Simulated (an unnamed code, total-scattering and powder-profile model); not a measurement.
# Reading a pair distribution function

The sample is crystalline Cd3Mo. G(r) = 4πr[ρ(r) − ρ₀] is calculated in real space: each pair gives a Gaussian of variance (Ui + Uj)(1 − δ₂/r² + Qbroad²r²) and weight bi bj/⟨b⟩², damped by exp(−(Qdamp r)²/2) and cut at Qmax. Settings: X-ray weights (bi = Z), Uiso Cd 0.0056, Mo 0.0049 Å², Qmax 20 Å⁻¹, Qdamp 0.06 Å⁻¹, Qbroad 0.02 Å⁻¹, δ₂ 1 Å², r up to 10.0 Å.

r in Å, G in Å⁻²: 0.90 -0.8, 1.05 -0.4, 1.20 -1.1, 1.35 -0.6, 1.50 -1.3, 1.65 -0.7, 1.80 -1.5, 1.95 -0.9, 2.10 -1.7, 2.25 -1.1, 2.40 -2.0, 2.55 -1.2, 2.70 -2.2, 2.85 3.7, 3.00 13.1, 3.15 3.8, 3.30 -2.4, 3.45 -1.9, 3.60 -2.5, 3.75 -2.3, 3.90 -2.6, 4.05 -1.7, 4.20 2.1, 4.35 0.5, 4.50 -2.6, 4.65 -3.1, 4.80 -2.8, 4.95 -2.6, 5.10 7.9, 5.25 11.6, 5.40 -0.8, 5.55 -3.4, 5.70 -3.4, 5.85 -1.2, 6.00 3.5, 6.15 -1.2, 6.30 -3.5, 6.45 -3.8, 6.60 3.5, 6.75 7.3, 6.90 -1.4, 7.05 -4.4, 7.20 -2.7, 7.35 -1.0, 7.50 -2.6, 7.65 -4.6, 7.80 4.2, 7.95 15.1, 8.10 2.5, 8.25 -4.7, 8.40 -3.0, 8.55 -3.0, 8.70 -4.5, 8.85 -0.5, 9.00 7.7, 9.15 0.2, 9.30 -3.5, 9.45 2.1, 9.60 -0.2, 9.75 -4.0, 9.90 1.2

Q: Which pairs make the first peaks, at what distances and how many?

| maximum (Å) | G (Å⁻²) | heaviest pairs near it |
| --- | --- | --- |
| 3.00 | 13.1 | Cd–Cd 3.002 Å, 8 per Cd on average; Cd–Mo 3.002 Å, 4 per Cd on average |
| 4.23 | 2.3 | Cd–Cd 4.246 Å, 6 per Cd on average; Mo–Mo 4.246 Å, 6 per Mo on average |

Weights bi bj/⟨b⟩² an atom pair: Cd–Cd 1.07, Cd–Mo 0.93, Mo–Mo 0.82.

Some elements scatter nearly alike (Cd and Mo), so their split among the neighbours comes from the model, not from G(r).

Below the shortest distance G follows −4πρ₀r with ρ₀ = 0.0523 Å⁻³, a slope of -0.657 Å⁻³. The cut at Qmax adds ripples of period 2π/Qmax = 0.31 Å.

The structure:

Space group Pm-3m (no. 221), a = 4.2455 Å.

```csv
site,atom,x,y,z
3c,Cd,1/2,1/2,0
1a,Mo,0,0,0
```

The structure is made up (other elements in a known structure type) and was relaxed with DFT (PBE) in that symmetry; it need not be stable.

Run time: 5.4 s on 4 threads of Arm Neoverse V1, shared host (unnamed code, cell relaxation, PBE, Cd3Mo, 4 atoms, k-mesh 6×6×6, cutoff 420 eV).

[Logs are printed without paths, hosts, clocks, repeated set-up lines and the standing remarks that a program may print on its own settings, such as how far it seeks lower states.]

[A formula made up here can match a known compound.]
